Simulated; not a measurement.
Computed results, one entry a study.

### CaGeS3 (model cell, started as cubic perovskite with Ge in the octahedra): phonons and vibrational spectra

The structure is cubic, space group Pm-3m (No. 221). The conventional cell has a = 4.701 Å, b = 4.701 Å, c = 4.701 Å, α = 90.00°, β = 90.00°, γ = 90.00°. Nearest to Ca lie 12 S at 3.32 Å. Ge has 6 S at 2.35 Å nearest. Nearest to S lie 2 Ge at 2.35 Å and 4 Ca at 3.32 Å. Farther neighbours and most contacts between anions are not listed.

```
Ca Ge S
1.0
     4.70078    0.00000    0.00000
     0.00000    4.70078    0.00000
     0.00000    0.00000    4.70078
Ca Ge S
1 1 3
Direct
  0.00000 0.00000 0.00000
  0.50000 0.50000 0.50000
  0.50000 0.50000 0.00000
  0.50000 0.00000 0.50000
  0.00000 0.50000 0.50000
```

| Item | Value |
| --- | --- |
| method | DFT PBEsol, scalar-relativistic, plane waves, PAW; PAW set soft_1 |
| program | unnamed code |
| settings of one run | cutoff 420 eV, 8×8×8 k-mesh, 4×4×4 q-mesh, Methfessel-Paxton occupations, smearing width 0.2 eV, PAW set soft 1 |
| cost | 4 runs, 19 min in all on 4 threads of Arm Neoverse V1, shared host (the runs of this entry) |
| notes | The structure was built from a prototype and need not be the compound’s stable phase. The program’s warnings: vibrations at or below zero. With no gap, or one that is small against the smearing, the frequencies hang on the k mesh and the smearing, most of all near Kohn anomalies. The PAW files were made for PBE and serve the other functionals too. The starting cell was built on a prototype and not taken from a measurement, so the phase need not exist. These are harmonic frequencies at zero temperature: anharmonic shifts, linewidths and thermal expansion are left out. |
| space group after relaxation (within 0.01 Å) | Pm-3m |
| volume per atom | 20.8 Å³ |
| electronic character | no gap on this mesh |
| highest optical mode at the zone centre (no LO-TO term) | 318 cm⁻¹ |
| lowest optical zone-centre mode | -128 cm⁻¹ |
| lowest mode on the q mesh (acoustic modes at Γ apart) | -167 cm⁻¹ |
| highest frequency on the path or at a solved wavevector | 376 cm⁻¹ |
| imaginary modes on the 4×4×4 q mesh | yes |

Modes are clearly imaginary (beyond 10i cm⁻¹) at 10 of the 10 irreducible wavevectors, most at q = (0.25, -0.5, -0.5) (167.1i cm⁻¹), so this structure is not a minimum of the energy. The optical modes at Γ span -128 to 318 cm⁻¹ (negative means imaginary).

[Logs are printed without paths, hosts, clocks, repeated set-up lines and the standing remarks that a program may print on its own settings, such as how far it seeks lower states.]

[Hosts, paths, dates, database ids (printed as entryN), source tags and the programs' standing remarks are cut or masked in the printed files.]
